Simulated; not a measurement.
# Calculated records

**Simulated STM of Ag(100)-p(2x2)-C, hollow site**

The cell holds 17 atoms: 16 Ag and 1 C. Cell: a = 5.784 Å, b = 5.784 Å, c = 24.082 Å, α = 90.0°, β = 90.0°, γ = 90.0°. Vacuum lies along c.

```
method                                                                : plane-wave DFT, PBE-D3(BJ), built-in PAW; Tersoff-Hamann images (and 1 further level or step)
program                                                               : unnamed code
settings of one run                                                   : cutoff 420 eV, 10×10×1 k-mesh, Fermi-Dirac occupations, smearing width 0.05 eV, surface Ag(100)-p(2x2)-C, hollow site, biases (-0.1, -0.5, -1, 0.1, 0.5, 1) V, heights (3, 4.5) Å, PAW set soft 2
cost                                                                  : 4 runs, 4.7 min in all on 4 threads of Intel Xeon Platinum 8488C (Sapphire Rapids), shared host (the runs of this entry)
notes                                                                 : The program’s warnings: xc potential rough in thin density. Windows of 0.1 eV or less hold few states of the mesh, so their images are sensitive to sampling. The in-plane cell was held at the value typed in, not relaxed. Spin-orbit coupling is left out, which matters for the bands of elements this heavy.
work function                                                         : 4.82 eV
filled states, sample bias -0.1 V, setpoint the mean density at 3 Å   : corrugation 0.81 Å, highest over C
filled states, sample bias -0.1 V, setpoint the mean density at 4.5 Å : corrugation 0.57 Å, highest over C
filled states, sample bias -0.5 V, setpoint the mean density at 3 Å   : corrugation 0.44 Å, highest over C
filled states, sample bias -0.5 V, setpoint the mean density at 4.5 Å : corrugation 0.19 Å, highest over C
filled states, sample bias -1 V, setpoint the mean density at 3 Å     : corrugation 0.39 Å, highest over C
filled states, sample bias -1 V, setpoint the mean density at 4.5 Å   : corrugation 0.17 Å, highest over C
empty states, sample bias +0.1 V, setpoint the mean density at 3 Å    : corrugation 0.41 Å, highest over C
empty states, sample bias +0.1 V, setpoint the mean density at 4.5 Å  : corrugation 0.27 Å, highest over C
empty states, sample bias +0.5 V, setpoint the mean density at 3 Å    : corrugation 0.23 Å, highest over C
empty states, sample bias +0.5 V, setpoint the mean density at 4.5 Å  : corrugation 0.15 Å, highest over C
empty states, sample bias +1 V, setpoint the mean density at 3 Å      : corrugation 0.34 Å, highest over C
empty states, sample bias +1 V, setpoint the mean density at 4.5 Å    : corrugation 0.28 Å, highest over C
```

The bright spots lie over C in the filled states and over C in the empty states, with corrugations from 0.15 to 0.81 Å. Between 3 and 5 Å the density falls as exp(−2κz) with κ from 1.14 to 1.24 Å⁻¹, so the current drops by a factor of 9.8 to 12 per ångström.

[Logs are printed without paths, hosts, clocks, repeated set-up lines and the standing remarks that a program may print on its own settings, such as how far it seeks lower states.]

[Hosts, paths, dates, database ids (printed as entryN), source tags and the programs' standing remarks are cut or masked in the printed files.]
